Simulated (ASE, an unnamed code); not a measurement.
# Σ5 (001) twist boundary in a YSe-LaSe solid solution (80 atoms): cost and accuracy of settings

Aim: see how far forces, energy and pressure of Σ5 (001) twist boundary in a YSe-LaSe solid solution (80 atoms) move when the settings change, and what each change costs. A setting counts as converged where the r.m.s. difference of forces stays under 1 % of the r.m.s. force.

Calculated with the unnamed code; Kohn-Sham DFT, PBE, PAW (set soft_2, large core), plane waves.

Most raw output is cut from this account.

### 1. The starting structure

The cell holds 80 atoms: 18 La, 40 Se and 22 Y. Cell: a = 9.271 Å, b = 9.271 Å, c = 24.155 Å, α = 90.0°, β = 90.0°, γ = 90.0°. It derives from YSe and LaSe. Rock-salt YSe lattice (a = 5.8638 Å, the value set for the mixture); two grains turned against each other by 36.87 deg about [001]; 1 x 1 coincidence cells, 2 lattice periods a grain, two boundaries a cell, upper grain shifted by [0, 0] of the boundary cell and opened by 0.35 Å, no atom removed; 18 of 40 Y sites given to La at random (lattice constant by Vegard's rule between YSe and LaSe); not relaxed, displaced by a Gaussian of 0.02 Å. Regions: lower grain, 40 atoms (8 La, 20 Se and 12 Y); upper grain, 40 atoms (10 La, 20 Se and 10 Y).

What the set-up can't give: The host structure and its lattice constant were typed by rule, without a check against the phase diagram. The levels lack spin–orbit coupling, which is large for the heavy elements here.

### 2. Plane-wave single point

This run is the reference for what follows, at a cutoff of 420 eV.

input.yaml

```yaml
crystal:
  lattice:
    - [9.27148, 0.0, 0.0]
    - [0.0, 9.27148, 0.0]
    - [0.0, 0.0, 24.1552]
  atoms:
    - { symbol: La, position: [0.00203, 0.99788, 0.99948] }
    - { symbol: Se, position: [0.3003, 0.90042, 0.00087] }
    - { symbol: "Y", position: [0.39769, 0.20571, 0.999] }
    - { symbol: Se, position: [0.69805, 0.09963, 0.00086] }
    [... 70 atom lines left out ...]
    - { symbol: La, position: [0.50132, 0.502, 0.86333] }
    - { symbol: Se, position: [0.80092, 0.59887, 0.8634] }
    - { symbol: La, position: [0.69993, 0.89941, 0.86513] }
    - { symbol: Se, position: [0.00011, 0.99927, 0.86585] }
    - { symbol: "Y", position: [0.10049, 0.69938, 0.86449] }
    - { symbol: Se, position: [0.39535, 0.79994, 0.86353] }
kpoints:
  mp_grid: { grid: [2, 2, 1] }
hamiltonian:
  xc: pbe
  pseudopotentials: { kind: paw, core: large }
scf:
  occupations: { method: gaussian, width: 0.05 }
output:
  forces: true
  stress: true
  populations: true
  dos:
    method: { smearing: { sigma: 0.15 } }
    de: 0.1
    projected:
      site_lists:
        La: [La]
        Se: [Se]
        "Y": ["Y"]
        lower_grain: [0, 1, 2, 3, 4, 5, 6, 7, 8, 9, 10, 11, 12, 13, 14, 15, 16, 17, 18, 19, 20, 21, 22, 23, 24, 25, 26, 27, 28, 29, 30, 31, 32, 33, 34, 35, 36, 37, 38, 39]
        upper_grain: [40, 41, 42, 43, 44, 45, 46, 47, 48, 49, 50, 51, 52, 53, 54, 55, 56, 57, 58, 59, 60, 61, 62, 63, 64, 65, 66, 67, 68, 69, 70, 71, 72, 73, 74, 75, 76, 77, 78, 79]
  eigenvalues: true
  bader: true
  write_density: true
  write_potential: true
  volumetric_format: npy
  elf: true
```

Command:

```bash
$ dft run input.yaml --threads 4 --pin off --max-ram 8192MiB --backend cpu --events-out ev --progress --plain --runs-dir out
```

Elapsed: 7.2 min, on 4 threads of AMD EPYC 7R43, shared host; peak memory 6.1 GiB.

The program notes that potentials were chosen by core size and it cut back its work space to fit the memory limit.

The run gave:

* free energy: -300439.8999 eV
* free energy per atom: -3755.4987 eV/atom
* SCF cycles: 14
* pressure: 1.808 GPa
* r.m.s. force component: 0.4067 eV/Å
* longest force: 1.459 eV/Å
* Fermi energy: 11.05 eV
* levels partly filled by over 2 per cent: 10
* spilling of the projection: 0.003925

The r.m.s. force component of 0.41 eV/Å and the pressure of 1.8 GPa set the scale for the differences below.

### 3. Functional revPBE

This functional strengthens the gradient correction of exchange, which tends to weaken binding against PBE.

This step: Kohn-Sham DFT, revPBE, PAW (set soft_2, large core), plane waves (unnamed code).

input.yaml: that of step 2 with these lines changed.

```diff
@@ -10,3 +10,3 @@
 hamiltonian:
-  xc: pbe
+  xc: revpbe
   pseudopotentials: { kind: paw, core: large }
@@ -19,3 +19,3 @@
   dos:
-    method: { smearing: { sigma: 0.15 } }
+    method: { smearing: { sigma: 0.08 } }
     de: 0.1
@@ -29,6 +29 @@
   eigenvalues: true
-  bader: true
-  write_density: true
-  write_potential: true
-  volumetric_format: npy
-  elf: true
```

Elapsed: 4 min, on 4 threads; peak memory 6 GiB.

Forces differ from the reference by 7.8 meV/Å r.m.s., 1.9 % of their size; the pressure by +1.3 GPa.

### 4. Support functions low

The cell is solved in localised support functions. The level low gives here a grid of 48×48×108 points and a radius of 4.42 Å.

This step: Kohn-Sham DFT, PBE, PAW (set soft_2, large core), localised support functions (low) (unnamed code).

input.yaml, the sections that differ from step 3:

```yaml
hamiltonian:
  xc: pbe
  pseudopotentials: { kind: paw, core: large }
scf:
  occupations: { method: gaussian, width: 0.05 }
  eigensolver: { kind: { support_functions: { accuracy: low } } }
  mixing: { beta: 0.2 }
  max_iter: 150
output:
  forces: true
  stress: true
# crystal, kpoints: as in step 3
```

Wall time 3.8 min (4 threads); peak memory 4.2 GiB.

The program notes that the band table was not solved further than the SCF left it and it switched symmetry off.

Keys that differ from the reference: support_functions.accuracy = "low", scf.max_iter = 150 and scf.mixing.beta = 0.2.

Forces differ from the reference by 0.48 meV/Å r.m.s., 0.12 % of their size, well within a tolerance of 1 %; the energy by -0.41 meV/atom.

### 5. Cutoff 350 eV

A lower cutoff means fewer plane waves; the question is what that does to the forces. It goes from 420 to 350 eV.

This step: Kohn-Sham DFT, PBE, PAW (set soft_2, large core), plane waves (unnamed code).

input.yaml, the sections that differ from step 4:

```yaml
scf:
  occupations: { method: gaussian, width: 0.05 }
output:
  forces: true
  stress: true
  populations: true
  dos:
    method: { smearing: { sigma: 0.08 } }
    de: 0.1
    projected:
      site_lists:
        La: [La]
        Se: [Se]
        "Y": ["Y"]
        lower_grain: [0, 1, 2, 3, 4, 5, 6, 7, 8, 9, 10, 11, 12, 13, 14, 15, 16, 17, 18, 19, 20, 21, 22, 23, 24, 25, 26, 27, 28, 29, 30, 31, 32, 33, 34, 35, 36, 37, 38, 39]
        upper_grain: [40, 41, 42, 43, 44, 45, 46, 47, 48, 49, 50, 51, 52, 53, 54, 55, 56, 57, 58, 59, 60, 61, 62, 63, 64, 65, 66, 67, 68, 69, 70, 71, 72, 73, 74, 75, 76, 77, 78, 79]
  eigenvalues: true
basis:
  ecutwfc: "350 eV"
# crystal, kpoints, hamiltonian: as in step 4
```

Elapsed: 2.9 min, on 4 threads; peak memory 6.4 GiB.

The program notes that the cutoff lies under the one recommended for these potentials.

Forces differ from the reference by 0.23 meV/Å r.m.s., 0.056 % of their size, well within a tolerance of 1 %; the energy by +2.6 meV/atom.

### 6. Γ point alone

Dropping to Γ tests how far the cell itself samples the zone.

input.yaml: that of step 5 with these lines changed.

```diff
@@ -8,3 +8,3 @@
 kpoints:
-  mp_grid: { grid: [2, 2, 1] }
+  mp_grid: { grid: [1, 1, 1] }
 hamiltonian:
@@ -19,3 +19,3 @@
   dos:
-    method: { smearing: { sigma: 0.08 } }
+    method: { smearing: { sigma: 0.15 } }
     de: 0.1
@@ -29,3 +29 @@
   eigenvalues: true
-basis:
-  ecutwfc: "350 eV"
```

The job ended after 41 s (4 threads; peak memory 2.9 GiB).

Forces differ from the reference by 92 meV/Å r.m.s., 23 % of their size, far over a tolerance of 1 %; the energy by -4.4 meV/atom. The setting is coarser than the default on purpose.

### 7. What each setting buys

Differences are against the plane-wave reference (Kohn-Sham DFT, PBE, PAW (set soft_2, large core), plane waves), whose r.m.s. force component is 0.407 eV/Å. Energies are set beside the reference only for runs with its functional, potentials and electron count. The program adds a Pulay correction for the finite basis to its stress, so pressure follows the cutoff otherwise than in a code without one. Times are for 4 threads of AMD EPYC 7R43, shared host. The reference's time includes Bader charges, the DOS, ELF and grids, which some other runs skip.

| run | Δ force, r.m.s. (meV/Å) | share of r.m.s. force (%) | Δ energy (meV/atom) | Δ pressure (GPa) | cycles | time | host memory (GiB) |
| --- | --- | --- | --- | --- | --- | --- | --- |
| reference | - | - | - | - | 14 | 7.2 min | 6.1 |
| functional revPBE | 7.83 | 1.93 | - | 1.35 | 14 | 4 min | 6.0 |
| support functions low | 0.478 | 0.118 | -0.413 | 0.0049 | 17 | 3.8 min | 4.2 |
| cutoff 350 eV | 0.228 | 0.0562 | 2.59 | 0.0019 | 14 | 2.9 min | 6.4 |
| Γ point alone | 91.8 | 22.6 | -4.38 | 0.0028 | 17 | 41 s | 2.9 |

### 8. The reference in detail

With the settings judged, the reference run is read for its physics.

Neighbours are counted within 3.63 Å (Se-Y), 3.83 Å (Se-La).

Length of the force by element and coordination:

| element | coordination | atoms | mean length of the force (eV/Å) | spread | least | most |
| --- | --- | --- | --- | --- | --- | --- |
| La | all | 18 | 0.465 | 0.155 | 0.203 | 0.838 |
| Se | all | 40 | 0.783 | 0.287 | 0.108 | 1.46 |
| Se | 5 | 9 | 0.723 | 0.298 | 0.108 | 1.05 |
| Se | 6 | 31 | 0.801 | 0.282 | 0.194 | 1.46 |
| Y | all | 22 | 0.460 | 0.361 | 0.0619 | 1.12 |
| Y | 5 | 9 | 0.859 | 0.195 | 0.589 | 1.12 |
| Y | 6 | 13 | 0.184 | 0.0902 | 0.0619 | 0.365 |

Löwdin charges by element and coordination (they lack the spilled electrons, 0.033 e an atom on average):

| element | coordination | atoms | mean charge (e) | spread | least | most |
| --- | --- | --- | --- | --- | --- | --- |
| La | all | 18 | 0.104 | 0.0424 | 0.0512 | 0.174 |
| Se | all | 40 | -0.228 | 0.0531 | -0.332 | -0.127 |
| Se | 5 | 9 | -0.218 | 0.0504 | -0.276 | -0.135 |
| Se | 6 | 31 | -0.230 | 0.0536 | -0.332 | -0.127 |
| Y | all | 22 | 0.450 | 0.0139 | 0.424 | 0.483 |
| Y | 5 | 9 | 0.463 | 0.0118 | 0.447 | 0.483 |
| Y | 6 | 13 | 0.442 | 0.0072 | 0.424 | 0.453 |

By region:

| region | atoms | mean length of the force (eV/Å) |
| --- | --- | --- |
| lower grain | 40 | 0.683 |
| upper grain | 40 | 0.563 |

Bader charges by element and coordination:

| element | coordination | atoms | mean Bader charge (e) | spread | least | most |
| --- | --- | --- | --- | --- | --- | --- |
| La | all | 18 | 1.39 | 0.0541 | 1.30 | 1.48 |
| Se | all | 40 | -1.49 | 0.0443 | -1.59 | -1.39 |
| Se | 5 | 9 | -1.44 | 0.0275 | -1.47 | -1.39 |
| Se | 6 | 31 | -1.50 | 0.0374 | -1.59 | -1.44 |
| Y | all | 22 | 1.57 | 0.0565 | 1.48 | 1.63 |
| Y | 5 | 9 | 1.50 | 0.0166 | 1.48 | 1.52 |
| Y | 6 | 13 | 1.61 | 0.0065 | 1.61 | 1.63 |

Density of states as counts of states in windows of 1 eV (from the Fermi level), total and the larger projections:

| from (eV) | to (eV) | total | Se p | upper grain | lower grain | Y d | La d | Se s |
| --- | --- | --- | --- | --- | --- | --- | --- | --- |
| -14 | -13 | 61.6 | 0.2 | 29.4 | 32.2 | 3.4 | 3.7 | 44.4 |
| -13 | -12 | 4.2 | 0.0 | 3.4 | 0.8 | 0.1 | 0.2 | 3.1 |
| -12 | -7 | 0.0 | 0.0 | 0.0 | 0.0 | 0.0 | 0.0 | 0.0 |
| -7 | -6 | 2.9 | 1.8 | 1.5 | 1.4 | 0.3 | 0.3 | 0.0 |
| -6 | -5 | 45.2 | 30.5 | 21.3 | 23.8 | 3.9 | 3.9 | 0.4 |
| -5 | -4 | 114.7 | 84.3 | 57.4 | 56.9 | 12.1 | 11.6 | 0.6 |
| -4 | -3 | 65.5 | 50.2 | 33.3 | 31.9 | 6.3 | 5.1 | 0.3 |
| -3 | -2 | 11.7 | 9.4 | 6.1 | 5.5 | 0.6 | 0.8 | 0.1 |
| -2 | -1 | 6.1 | 0.3 | 3.0 | 2.9 | 3.0 | 2.5 | 0.0 |
| -1 | 0 | 33.0 | 2.4 | 15.9 | 15.8 | 15.0 | 11.1 | 0.2 |
| 0 | 1 | 59.9 | 3.3 | 28.6 | 28.3 | 23.7 | 16.1 | 0.8 |

Between -26 and -14 eV lie 254 more states.

The stored curve holds about 599 of the 680 electrons; the rest, give or take the few that broadening carries across the Fermi level, lie in deeper levels below its range.

The levels nearest the highest filled one (over half full), pooled over k-points and spins:

| level less the highest filled one (eV) | occupation |
| --- | --- |
| -0.0649 | 1.98 |
| -0.0616 | 1.98 |
| -0.0477 | 1.95 |
| -0.0316 | 1.86 |
| -0.0103 | 1.61 |
| 0 | 1.44 |
| 0.0213 | 0.979 |
| 0.0325 | 0.73 |
| 0.0347 | 0.685 |
| 0.0485 | 0.425 |
| 0.0615 | 0.245 |
| 0.0808 | 0.087 |

Planar average of the electrostatic potential energy along the normal, with the Fermi level as zero, after a running mean with a triangular window 4 Å wide at its base:

| height (Å) | potential energy (eV) |
| --- | --- |
| 0.0 | -8.93 |
| 0.7 | -7.63 |
| 1.3 | -6.65 |
| 2.1 | -7.45 |
| 2.7 | -8.88 |
| 3.4 | -8.38 |
| 4.2 | -6.81 |
| 4.8 | -7.01 |
| 5.5 | -8.72 |
| 6.1 | -8.87 |
| 6.9 | -7.11 |
| 7.6 | -6.78 |
| 8.2 | -8.03 |
| 8.9 | -8.79 |
| 9.5 | -6.94 |
| 10.3 | -4.83 |
| 11.0 | -5.88 |
| 11.6 | -8.14 |
| 12.4 | -8.76 |
| 13.0 | -7.34 |
| 13.7 | -6.72 |
| 14.5 | -8.20 |
| 15.1 | -9.01 |
| 15.8 | -7.52 |
| 16.4 | -6.65 |
| 17.1 | -7.59 |
| 17.9 | -9.08 |
| 18.5 | -8.24 |
| 19.2 | -6.75 |
| 19.8 | -7.09 |
| 20.6 | -8.83 |
| 21.3 | -8.23 |
| 21.9 | -5.98 |
| 22.7 | -4.94 |
| 23.3 | -6.44 |
| 24.0 | -8.81 |

Valence density in the ca plane at fractional y = 0.000, with atoms of La and Se and Y within 0.2 Å of it. It is the smooth field of the valence electrons, not physical close to the nuclei.

Ten steps, logarithmic in the rise over the least value, from '0' (0.0 e/Å³) to '9' (3.6 e/Å³), each cell a mean:
```
88754565466545899974356645653357888754566456
87633456665434688753245666642246887643456666
65322345554222355431124555431124665422245554
33211123332111233221112333210012343211123332
43211123321112334321112343210013343321112322
54321134442113455432123555320124454421124443
65432245653123456543224666421134565432235553
65432245653223456543224666421134555432235553
54421234442113455432123555321123454321123442
43211122221112334321112333210012333211112221
22100011111001122211001121100001222110011111
11000001110000011100000111000000111100001110
11100011110000111110001111000001111100001111
32210012221001223221001121100012232211112221
44321123332112344432112333210123444321123432
55432235553223455543223454310124555432235553
65432245654223456543223565310134555432245664
55432235553123455543223454310124555432135553
44321123432112344432112333200123444321123332
33211123322111233321112232210012333211122322
54311234443211233321123444321013444311234443
76532356665323567642235666532135676532346665
88743566666435799863346666643257888753466666
88754565256546899974356524653368888764565246
```
Columns run along c (16.0 Å, from fractional 0.00 to 0.66 of the cell), rows up along a (9.3 Å). Atoms in or near the plane, at fractional coordinates: Se at (0.12, 0.00), Y at (0.24, 0.00), Se at (0.37, 0.00), La at (0.50, 0.00), Se at (0.62, 0.00).

ELF in the ca plane at fractional y = 0.000, with atoms of La and Se and Y within 0.2 Å of it. It is the smooth field of the valence electrons, not physical close to the nuclei.

Ten even steps from '0' (0.01) to '9' (0.85), each cell a mean:
```
83498105972598897149920398328941694389203993
61389889961279983148998998316998982279979983
20268998741023320125789885201577631158999852
11123444321111211112233332101122111124444321
42100110012467765210122210013555543111111011
74101332013689987411367520026899875201232102
85113663113799998412589841037999986202564103
85112553113799998411578741037999985201454112
74101221013689987311245420025788864200121012
53100010012467764210112110123556543110000011
21111111111233332111000001112222221111111111
11111111111111111111111111111111111111111111
11111111111122221111111111111222221111111111
32111111111244543211111111123455542110000111
63100111012468876310011100124788764200111012
85101342112689998510134200136899985201453102
85103664113799998520256410137999986202675202
85102553113689998520145310136899985202454102
63101121012578886410011100124678764100111002
21112222111234443211122221111233321111221111
10246777531011111124678764100133210136777631
41379999861147751037999997203789851269999962
82489437971499995148963798317987983389636983
83497003972597697149800288328820594388101893
```
Columns run along c (16.0 Å, from fractional 0.03 to 0.70 of the cell), rows up along a (9.3 Å). Atoms in or near the plane, at fractional coordinates: Se at (0.12, 0.00), Y at (0.24, 0.00), Se at (0.37, 0.00), La at (0.50, 0.00), Se at (0.62, 0.00).

Forces differ by site in this geometry: Y atoms with 5 neighbours bear 0.86 eV/Å on average, against 0.18 eV/Å for those with 6. Mean Löwdin charges: La +0.10, Se -0.23, Y +0.45 e (they miss 0.39 % of the electrons, so they add up to more than the cell's charge). Mean Bader charges: La +1.39, Se -1.49, Y +1.57 e. Within 0.4 eV of the Fermi level the largest share is Y d (45 % of the projected weight).

[end of part 1 of 2]

[Logs are printed without paths, hosts, clocks, repeated set-up lines and the standing remarks that a program may print on its own settings, such as how far it seeks lower states.]

[Hosts, paths, dates, database ids (printed as entryN), source tags and the programs' standing remarks are cut or masked in the printed files.]
